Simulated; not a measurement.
## W-Pt-W stack of (100) layers: lattice stability ahead of a resistivity run

Question: is the lattice of W-Pt-W stack of (100) layers stable, and if so, what are its coupling constant and resistivity?

Method: DFT PBE, scalar-relativistic, plane waves, PAW.

**1. The structure**

The cell holds 3 atoms: 2 W and 1 Pt. Its edges and angles: a = 2.772 Å, b = 2.772 Å, c = 14.920 Å, α = 90.0°, β = 90.0°, γ = 90.0°. Vacuum lies along c.

**2. Quick single point**

A single point on a coarse mesh shows the starting pressure, whether the crystal is a metal and what a step costs.

The input, input.yaml:

```yaml
crystal:
  lattice:
    - [2.77186, 0.0, 0.0]
    - [0.0, 2.77186, 0.0]
    - [0.0, 0.0, 14.92]
  atoms:
    - { symbol: W, position: [0.0, 0.0, 0.36863271] }
    - { symbol: Pt, position: [0.5, 0.5, 0.5] }
    - { symbol: W, position: [0.0, 0.0, 0.63136729] }
  periodic: [true, true, false]
kpoints:
  mp_grid: { grid: [6, 6, 1] }
hamiltonian:
  xc: pbe
scf:
  occupations: { method: gaussian, width: 0.1 }
output:
  forces: true
  stress: true
  eigenvalues: true
```

Started as:

```bash
$ dft run input.yaml --threads 4 --pin off --max-ram 16384MiB --backend cpu --events-out ev --progress --plain --runs-dir out
```

Numbers of over 12 decimals in the logs are rounded to 6 here.

Log:

```text
[the first part of the log is left out]
E sigma→0 (E₀):  -33289.143978 eV
Entropy (-TS):   -0.013000 eV (-4.333 meV/atom)
Fermi energy:    -5.237480 eV
--- Per-component energies (eV) ---
  E_band       = -1598.191240
  E_kinetic    = 1529.327856
  E_local      = -154297.702710  (includes V_loc(G=0)·N_el)
  E_nonlocal   = 202.097910
  E_hartree    = 76140.292315
  E_xc         = -790.903022
  E_vxc        = -774.191015  (∫ρ·V_xc dr)
  E_paw        = -26578.735282  (= ΣΔE_a)
  E_vpaw       = -538.340324  (= ΣTr[D̂ρ^β])
  E_aug_tail   = 0.000067  (compensation charges beyond the density's cutoff)
  E_ewald      = 70506.485388
  E_smearing   = -0.013000  (= −TS)
  E_closure    = 0.000000  (closes the sum)
  Σ components = -33289.150479   (vs F -33289.150479, Δ=0.00e0)
--- Forces (eV/Å), atoms counted from 1 ---
  atom   1  W      0.00000000     0.00000000    -0.86569376
  atom   2  Pt     0.00000000    -0.00000000     0.00000000
  atom   3  W     -0.00000000     0.00000000     0.86569376
  max |Σ_I F_I| component: 1.11e-16 eV/Å
--- 2D stress c σ (N/m, compression-positive) ---
      -12.577363      -0.000000      -0.000000
       -0.000000     -12.577363       0.000000
        0.000000       0.000000       0.000000
  P = ½ c Tr σ = -12.5774 N/m
--- Band table (eV; the first three rows and the last of 10) ---
  k-point 0: bands = ["-104.6041", "-79.5106", "-79.5105", "-58.8774", "-58.6812", "-58.6812", "-43.8608", "-43.8362", "-43.2926", "-43.2926", "-43.2907", "-43.2907", "-14.7659", "-12.1267", "-11.8600", "-11.8147", "-8.7266", "-8.6604", "-8.6604", "-8.0931", "-7.0570", "-6.7540", "-6.3572", "-5.7356", "-3.9572", "-3.6790", "-3.6790", "-2.4127"]
  k-point 1: bands = ["-104.6013", "-79.4979", "-79.4979", "-58.8714", "-58.7454", "-58.6759", "-43.8363", "-43.8179", "-43.4960", "-43.4947", "-43.2751", "-43.2739", "-14.0776", "-11.7217", "-11.3996", "-11.2521", "-9.1168", "-8.5898", "-7.8654", "-7.6941", "-7.6754", "-7.0342", "-5.7808", "-5.6401", "-5.5776", "-3.2966", "-3.2397", "-2.7821"]
  k-point 2: bands = ["-104.5957", "-79.4727", "-79.4725", "-58.8724", "-58.8593", "-58.6652", "-43.8917", "-43.8833", "-43.7863", "-43.7811", "-43.2401", "-43.2399", "-12.8006", "-11.6323", "-10.8729", "-9.8707", "-8.6213", "-8.4933", "-8.2046", "-7.8106", "-7.2959", "-6.6250", "-6.1646", "-4.5178", "-4.5120", "-3.9448", "-3.4115", "-2.5537"]
  k-point 9: bands = ["-104.5817", "-79.4102", "-79.4101", "-58.9085", "-58.9085", "-58.8270", "-43.9813", "-43.9813", "-43.9760", "-43.9760", "-43.6887", "-43.6772", "-12.3053", "-11.4101", "-11.4101", "-11.3915", "-9.5942", "-7.6837", "-7.6837", "-5.8605", "-5.5418", "-4.5617", "-4.5617", "-4.1135", "-2.9979", "-1.1814", "-1.1814", "0.6578"]
```

Elapsed: 1.4 s, on 4 threads of Arm Neoverse V1, shared host; peak memory 0.55 GiB; 5.1 s of CPU time.

Numbers from this step:

```
metallic on mesh  : yes
gap on the k-mesh : 0 eV
```

**3. Rough relaxation**

Large forces or a large pressure at the start call for a first relaxation with loose thresholds.

input.yaml, as its differences from that of step 2:

```diff
@@ -11,3 +11,3 @@
 kpoints:
-  mp_grid: { grid: [6, 6, 1] }
+  mp_grid: { grid: [8, 8, 1] }
 hamiltonian:
@@ -20 +20,6 @@
   eigenvalues: true
+relax:
+  adjacent_minimum: "off"
+  f_tol: 0.05
+  max_steps: 80
+  cell: { stress_2d_tol: 0.02 }
```

Log:

```text
Warning: crystal.periodic: the lattice vector that does not repeat stood 0.000° off the slab's normal, 14.920 Å along it as the deck builds it. The run solves the slab on a vector along the normal, 31.640 Å long, with every atom where it was (on the deck's vector they left 11.00 Å outside them, and the widest stretch free of ions among them is 1.96 Å). A fractional position that the run reports is one of the run's ce [...]
[...]
crystal.periodic: the lattice vector that does not repeat stood 0.000° off the slab's normal, 14.920 Å along it as the deck builds it. The run solves the slab on a vector along the normal, 31.640 Å long, with every atom where it was (on the deck's vector they left 11.00 Å outside them, and the widest stretch free of ions among them is 1.96 Å). A fractional position that the run reports is one of the run's cell, which [...]
[...]
Crystal: 3 atoms, lattice volume = 243.097 Å³
Basis set: ecut = 420 eV, 4845 PW (Γ), exchange–correlation on 40×40×432 points (8 copies of the dense FFT grid, shifted against one another)
Bands: 28, of which v1, the nominal top of the filled ones, is band 23 counted from 1 (22 counted from 0)
Symmetry: 16 space group operations
[...]
k-points: 15 of 64
[...]
SCF iter   1: F=—  HF=-33288.859676 eV  |F-HF|=—  |Δ(HF+E_count)|=         —  Δρ=4.06e-3  dr2=2.19e-2  ethr=1.77e-3  ⟨swp⟩=13.9  Hψ=3154  notcnv=0
[...]
SCF iter   9: F=-33288.864916 eV  HF=-33288.864916 eV  |F-HF|=3.99e-9  |Δ(HF+E_count)|=   3.48e-8  Δρ=2.31e-7  dr2=1.10e-10  ethr=1.47e-11  ⟨swp⟩=3.4  Hψ=1528  notcnv=0
SCF 1 converged in 9 iterations: F = -33288.864916 eV  dr2 = 1.10e-10
[...]
relax step   1: F+E_penalty+E_count = -33288.86491630 eV  Δ(F+E_penalty+E_count) = +0.000e0 eV  max|allowed force component| = 6.248e-1 eV/Å  Δτ_max = 0.0000 Å  P = -8.895 N/m  Ω = 243.097 Å³  fix = [c, alpha, beta]  reactions: c -0.000 N/m  (9 SCF iters, dr2 threshold 1.00e-7 eV, accepted)
Crystal: 3 atoms, lattice volume = 222.767 Å³
Basis set: ecut = 420 eV, 4365 PW (Γ), exchange–correlation on 40×40×432 points (8 copies of the dense FFT grid, shifted against one another)
[...]
iter 1 solved again at ethr=1.40e-3 eV; its pass at ethr=3.10e-3 eV (dr2=6.44e-1 eV) is discarded
[...]
SCF iter  11: F=-33289.167231 eV  HF=-33289.167231 eV  |F-HF|=4.17e-8  |Δ(HF+E_count)|=   1.29e-7  Δρ=7.16e-7  dr2=4.00e-10  ethr=8.18e-12  ⟨swp⟩=4.1  Hψ=1789  notcnv=0
SCF 2 converged in 11 iterations: F = -33289.167231 eV  dr2 = 4.00e-10
relax step   2: F+E_penalty+E_count = -33289.16723131 eV  Δ(F+E_penalty+E_count) = -3.023e-1 eV  max|allowed force component| = 2.886e-1 eV/Å  Δτ_max = 0.1956 Å  P = -1.580 N/m  Ω = 222.767 Å³  energy of the carried Pulay correction = +1.724e-3 eV  fix = [c, alpha, beta]  reactions: c -0.000 N/m  (11 SCF iters, dr2 threshold 3.00e-7 eV, accepted)
Crystal: 3 atoms, lattice volume = 221.490 Å³
Basis set: ecut = 420 eV, 4341 PW (Γ), exchange–correlation on 40×40×432 points (8 copies of the dense FFT grid, shifted against one another)
[...]
SCF iter   7: F=-33289.173207 eV  HF=-33289.173207 eV  |F-HF|=4.77e-7  |Δ(HF+E_count)|=   2.70e-6  Δρ=7.28e-6  dr2=1.02e-7  ethr=6.52e-10  ⟨swp⟩=14.1  Hψ=2731  notcnv=0
SCF 3 converged in 7 iterations: F = -33289.173207 eV  dr2 = 1.02e-7
relax step   3: F+E_penalty+E_count = -33289.17320745 eV  Δ(F+E_penalty+E_count) = -5.976e-3 eV  max|allowed force component| = 1.470e-1 eV/Å  Δτ_max = 0.0385 Å  P = +1.533 N/m  Ω = 221.490 Å³  energy of the carried Pulay correction = +1.837e-3 eV  fix = [c, alpha, beta]  reactions: c +0.000 N/m  (7 SCF iters, dr2 threshold 3.00e-7 eV, accepted)
[...]
relax step   4: F+E_penalty+E_count = -33289.17596331 eV  Δ(F+E_penalty+E_count) = -2.756e-3 eV  max|allowed force component| = 3.701e-5 eV/Å  Δτ_max = 0.0089 Å  P = -0.210 N/m  Ω = 222.698 Å³  energy of the carried Pulay correction = +1.730e-3 eV  fix = [c, alpha, beta]  reactions: c -0.000 N/m  (6 SCF iters, dr2 threshold 3.00e-7 eV, accepted)
[...]
relax step   5: F+E_penalty+E_count = -33289.17603308 eV  Δ(F+E_penalty+E_count) = -6.977e-5 eV  max|allowed force component| = 2.256e-3 eV/Å  Δτ_max = 0.0008 Å  P = -0.015 N/m  Ω = 222.480 Å³  energy of the carried Pulay correction = +1.750e-3 eV  fix = [c, alpha, beta]  reactions: c -0.000 N/m  (4 SCF iters, dr2 threshold 5.70e-8 eV, accepted)
Basis set: ecut = 420 eV, 4365 PW (Γ), exchange–correlation on 36×36×432 points (8 copies of the dense FFT grid, shifted against one another)
[...]
SCF iter   8: F=-33289.174282 eV  HF=-33289.174282 eV  |F-HF|=0.00e0  |Δ(HF+E_count)|=  1.09e-10  Δρ=1.58e-8  dr2=5.01e-13  ethr=1.00e-12  ⟨swp⟩=15.8  Hψ=3300  notcnv=0
SCF 6 converged in 8 iterations: F = -33289.174282 eV  dr2 = 5.01e-13
relax step   6: F+E_penalty+E_count = -33289.17428224 eV  Δ(F+E_penalty+E_count) = +1.751e-3 eV  max|allowed force component| = 2.639e-3 eV/Å  Δτ_max = 0.0000 Å  P = -0.015 N/m  Ω = 222.480 Å³  fix = [c, alpha, beta]  reactions: c -0.000 N/m  stress off target by 1.46e-2 N/m on what of the cell is left free  SCF on the basis re-selected at this cell (its energy is not comparable with the rows above)  (8 SCF iters)
basis re-selected at this cell: Δ(F+E_penalty+E_count) = +1.751e-3 eV, ΔP = +0.001 N/m vs the last step (what re-selecting the basis moved, of the pressure what is left beyond the Pulay correction that the steps carried, after the strain that the cell walked since its last selection, with what the two solves' SCF thresholds leave and, on support functions, any second-order correction that the steps lacked; it is no measure of the basis error at this ecutwfc). The dense FFT grid was sized anew with the basis: this SCF ran on 18×18×216 points, the steps before it on 20×20×216, so part of this shift can come from that change (see relax.cell in the input reference). [rest of the remark cut]
SCF converged after 8 iterations
Free energy (F): -33289.174282 eV
[...]
Internal energy: -33289.138631 eV  (E = F + TS)
E sigma→0 (E₀):  -33289.156457 eV
Entropy (-TS):   -0.035651 eV (-11.884 meV/atom)
Fermi energy:    -5.288532 eV
[...]
--- Forces (eV/Å), atoms counted from 1 ---
  atom   1  W      0.00000000     0.00000000    -0.00263946
  atom   2  Pt     0.00000000     0.00000000     0.00000000
  atom   3  W      0.00000000     0.00000000     0.00263946
  max |Σ_I F_I| component: 0.00e0 eV/Å
--- 2D stress c σ (N/m, compression-positive) ---
       -0.014593      -0.000000       0.000000
       -0.000000      -0.014593      -0.000000
        0.000000      -0.000000      -0.000000
  P = ½ c Tr σ = -0.0146 N/m
--- Band table (eV; the first three rows and the last of 15) ---
  k-point 0: bands = [... 19 lower, -8.1917, -7.7893, -7.0081, -6.4514, -6.0477, -4.8188, -3.0948, -3.0948, ... 1 higher]
  k-point 1: bands = [... 19 lower, -8.1275, -7.7288, -6.8646, -6.4183, -6.0749, -5.6043, -3.0825, -2.8899, ... 1 higher]
  k-point 2: bands = [... 19 lower, -7.6985, -7.6124, -7.0048, -6.8506, -5.5458, -5.2850, -2.7986, -2.7606, ... 1 higher]
  k-point 14: bands = [... 19 lower, -6.3761, -5.0139, -5.0139, -4.8171, -4.1627, -2.9420, -0.5514, -0.5514, ... 1 higher]
--- Relaxed structure (5 steps of the walk, 5 accepted, 1 SCFs on fresh bases) ---
  F+E_penalty+E_count = -33289.17428224 eV   max|allowed force component| = 2.639e-3 eV/Å   (the final SCF, on the basis selected at the relaxed cell)
  cell:  # Å, volume = 222.4803 Å³
    - [2.651719, 0, 0]
    - [0, 2.651719, 0]
    - [0, 0, 31.640000]
  atoms:
    - { symbol: W, position: [0, 0, 0.168560] }
    - { symbol: Pt, position: [0.5, 0.5, 0.235777] }
    - { symbol: W, position: [0, 0, 0.302995] }
```

Run time: 13 s. Hardware: 4 threads; peak memory 0.58 GiB; 50 s of CPU time.

Relaxation path:

```
step  energy less that of the first step (eV)  largest force component (eV/Å)  volume (Å³)
   1                                   0.0000                          0.6248       243.10
   2                                  -0.3023                          0.2886       222.77
   3                                  -0.3083                          0.1470       221.49
   4                                  -0.3110                          0.0000       222.70
   5                                  -0.3111                          0.0023       222.48
  6*                                  -0.3094                          0.0026       222.48
```

Relaxation steps marked * repeat the geometry before them on a plane-wave basis chosen anew for their cell, so energy and pressure can jump there.

Forces are held to the 16 operations that the run works with; a distortion that breaks them can't arise in this run.

```csv
cell as run,before,after,change
a (Å),2.772,2.652,-4.3 %
b (Å),2.772,2.652,-4.3 %
```

The atoms that moved most (Å, along periodic axes as changes of fractional coordinates times the final cell, across vacuum about the mean position):

```csv
atom,dx,dy,dz,length
W1,0.000,0.000,-0.167,0.167
W3,0.000,0.000,0.167,0.167
```

The relaxed structure:

```cif
data_structure
_symmetry_space_group_name_H-M 'P 1'
_symmetry_Int_Tables_number 1
_cell_length_a 2.6517
_cell_length_b 2.6517
_cell_length_c 31.6400
_cell_angle_alpha 90.000
_cell_angle_beta 90.000
_cell_angle_gamma 90.000
_cell_volume 222.48
loop_
_atom_site_label
_atom_site_type_symbol
_atom_site_fract_x
_atom_site_fract_y
_atom_site_fract_z
_atom_site_occupancy
W1 W 0.00000 0.00000 0.16856 1
Pt2 Pt 0.50000 0.50000 0.23578 1
W3 W 0.00000 0.00000 0.30299 1
```

The relaxation ends with a largest force component of 0.0026 eV/Å.

**4. Relaxing cell and atoms**

Lattice constant and positions set the bands and the force constants, so the cell is relaxed first.

input.yaml, the sections that differ from step 3:

```yaml
crystal:
  lattice:
    - [2.6517190014, 0.0, 0.0]
    - [0.0, 2.6517190014, 0.0]
    - [0.0, 0.0, 31.6399998672]
  atoms:
    - { symbol: W, position: [0.0, 0.0, 0.1685601906] }
    - { symbol: Pt, position: [0.5, 0.5, 0.2357774978] }
    - { symbol: W, position: [0.0, 0.0, 0.302994805] }
  periodic: [true, true, false]
kpoints:
  mp_grid: { grid: [12, 12, 1] }
relax:
  adjacent_minimum: "off"
  f_tol: 0.005
  max_steps: 80
  cell: { stress_2d_tol: 0.02 }
# hamiltonian, scf, output: as in step 3
```

Log:

```text
[the first part of the log is left out]
  E_vxc        = -776.511535  (∫ρ·V_xc dr)
  E_paw        = -26579.035982  (= ΣΔE_a)
  E_vpaw       = -538.617652  (= ΣTr[D̂ρ^β])
  E_aug_tail   = 0.000090  (compensation charges beyond the density's cutoff)
  E_ewald      = 75557.928613
  E_smearing   = -0.026903  (= −TS)
  E_closure    = 0.000000  (closes the sum)
  Σ components = -33289.279933   (vs F -33289.279933, Δ=0.00e0)
--- Forces (eV/Å), atoms counted from 1 ---
  atom   1  W      0.00000000     0.00000000    -0.00004787
[...]
-0.000228      -0.000000       0.000000
       -0.000000      -0.000228      -0.000000
        0.000000      -0.000000      -0.000000
  P = ½ c Tr σ = -0.0002 N/m
--- Band table (eV; the first three rows and the last of 28) ---
[...]
--- Relaxed structure (5 steps of the walk, 4 accepted, 1 SCFs on fresh bases) ---
[...]
cell:  # Å, volume = 222.7428 Å³
    - [2.653283, 0, 0]
    - [0, 2.653283, 0]
    - [0, 0, 31.6399998672]
  atoms:
    - { symbol: W, position: [0, 0, 0.168939] }
    - { symbol: Pt, position: [0.5, 0.5, 0.2357774978] }
    - { symbol: W, position: [0, 0, 0.302616] }
```

It took 20 s on 4 threads; peak memory 0.61 GiB.

Step by step:

```csv
step,energy less that of the first step (eV),largest force component (eV/Å),volume (Å³)
1,0.0000,0.1100,222.48
2,0.0092,0.3427,222.66
3,-0.0012,0.0083,222.87
4,-0.0012,0.0023,222.68
5,-0.0012,0.0001,222.74
6,-0.0013,0.0000,222.74
```

The log counts 1 steps on a newly chosen plane-wave basis, not all of them marked here; energy and pressure can jump at such steps. Relaxation step 2 was tried and not accepted.

```
cell as run  before  after  change
      a (Å)   2.652  2.653  +0.1 %
      b (Å)   2.652  2.653  +0.1 %
```

The atoms that moved most (Å, along periodic axes as changes of fractional coordinates times the final cell, across vacuum about the mean position):

```
atom     dx     dy      dz  length
  W3  0.000  0.000  -0.012   0.012
  W1  0.000  0.000   0.012   0.012
```

The relaxed structure:

```xyz
3
Lattice="2.6533 0.0000 0.0000 0.0000 2.6533 0.0000 0.0000 0.0000 31.6400" Properties=species:S:1:pos:R:3
W     0.0000    0.0000    5.3452
Pt    1.3266    1.3266    7.4600
W     0.0000    0.0000    9.5748
```

The relaxation ends with a largest force component of 4.8e-5 eV/Å.

**5. Tight relaxation**

No force is left; the cell is relaxed once more with another smearing and tight thresholds.

The input, input.yaml:

```yaml
crystal:
  lattice:
    - [2.6532829002, 0.0, 0.0]
    - [0.0, 2.6532829002, 0.0]
    - [0.0, 0.0, 31.6399998672]
  atoms:
    - { symbol: W, position: [0.0, 0.0, 0.1689393594] }
    - { symbol: Pt, position: [0.5, 0.5, 0.2357774978] }
    - { symbol: W, position: [0.0, 0.0, 0.3026156362] }
  periodic: [true, true, false]
kpoints:
  mp_grid: { grid: [12, 12, 1] }
hamiltonian:
  xc: pbe
scf:
  occupations: { method: methfessel_paxton, width: 0.2 }
output:
  forces: true
  stress: true
  eigenvalues: true
  write_density: true
  write_potential: true
  elf: true
  volumetric_format: npy
relax:
  adjacent_minimum: "off"
  f_tol: 0.001
  max_steps: 60
  cell: { stress_2d_tol: 0.002 }
```

Log:

```text
[the first part of the log is left out]
  E_vxc        = -776.517378  (∫ρ·V_xc dr)
  E_paw        = -26579.034007  (= ΣΔE_a)
  E_vpaw       = -538.614512  (= ΣTr[D̂ρ^β])
  E_aug_tail   = 0.000089  (compensation charges beyond the density's cutoff)
  E_ewald      = 75601.255811
  E_smearing   = -0.013724  (= −TS)
  E_closure    = 0.000000  (closes the sum)
  Σ components = -33289.272250   (vs F -33289.272250, Δ=0.00e0)
[...]
--- 2D stress c σ (N/m, compression-positive) ---
        0.000195       0.000000       0.000000
        0.000000       0.000195       0.000000
        0.000000       0.000000       0.000000
  P = ½ c Tr σ = 0.0002 N/m
--- Band table (eV; the first three rows and the last of 28) ---
[...]
--- Relaxed structure (5 steps of the walk, 4 accepted, 1 SCFs on fresh bases) ---
[...]
cell:  # Å, volume = 222.5573 Å³
    - [2.652178, 0.0, 0.0]
    - [0.0, 2.652178, 0.0]
    - [0.0, 0.0, 31.6399998672]
  atoms:
    - { symbol: W, position: [0, 0, 0.168876] }
    - { symbol: Pt, position: [0.500000, 0.500000, 0.235777] }
    - { symbol: W, position: [0, 0, 0.302679] }
```

The job ended after 21 s (4 threads; peak memory 0.61 GiB; 79 s of CPU time).

Little changed from the start: no atom moved by 0.005 Å and no cell edge by 0.1 %.

Electrostatic potential energy in the ca plane at fractional y = 0.000, with atoms of W within 0.2 Å of it. With pseudopotentials it is smooth inside the atoms' cores, unlike the true potential.

Ten even steps from '0' (-70 eV) to '9' (0 eV), each cell a mean:
```
99999999999862001689999851003789999999999999
99999999999974224789999863225899999999999999
99999999999987667899999987667899999999999999
99999999999998888999889998888999999999999999
99999999999998778899889988778999999999999999
99999999999986435899999875346899999999999999
99999999999863002689999852003799999999999999
99999999999851001589999840002689999999999999
```
Columns run along c (16.0 Å, from fractional 0.00 to 0.51 of the cell; values clipped at the 3rd and 97th percentile), rows up along a (2.7 Å). Atoms in or near the plane, at fractional coordinates: W at (0.17, 0.00), W at (0.30, 0.00).

ELF in the ca plane at fractional y = 0.000, with atoms of W within 0.2 Å of it. It is the smooth field of the valence electrons, not physical close to the nuclei.

Ten even steps from '0' (0.00) to '9' (0.69), each cell a mean:
```
00000000111159669423223269579311100000000000
00000000122237997333334348996222210000000000
00000000134445664344444434664444310000000000
00000001245666654544444444566665320000000000
00000001235555554444444444555554310000000000
00000000123236885344334336985333210000000000
00000000111149889433233259898311110000000000
00000000011159329522222268159411100000000000
```
Columns run along c (16.0 Å, from fractional 0.00 to 0.51 of the cell), rows up along a (2.7 Å). Atoms in or near the plane, at fractional coordinates: W at (0.17, 0.00), W at (0.30, 0.00).

Valence density in the ca plane at fractional y = 0.000, with atoms of W within 0.2 Å of it. It is the smooth field of the valence electrons, not physical close to the nuclei.

Ten even steps from '0' (0.0 e/Å³) to '9' (5.0 e/Å³), each cell a mean:
```
00000000000016997100000028995100000000000000
00000000000003673100000014762000000000000000
00000000000001221000000001220000000000000000
00000000000000110000000000100000000000000000
00000000000000110000000001110000000000000000
00000000000002442000000012441000000000000000
00000000000015995100000026984000000000000000
00000000000027998200000039896100000000000000
```
Columns run along c (16.0 Å, from fractional 0.00 to 0.51 of the cell), rows up along a (2.7 Å). Atoms in or near the plane, at fractional coordinates: W at (0.17, 0.00), W at (0.30, 0.00).

[end of part 1 of 3]

[Logs are printed without paths, hosts, clocks, repeated set-up lines and the standing remarks that a program may print on its own settings, such as how far it seeks lower states.]

[Hosts, paths, dates, database ids (printed as entryN), source tags and the programs' standing remarks are cut or masked in the printed files.]
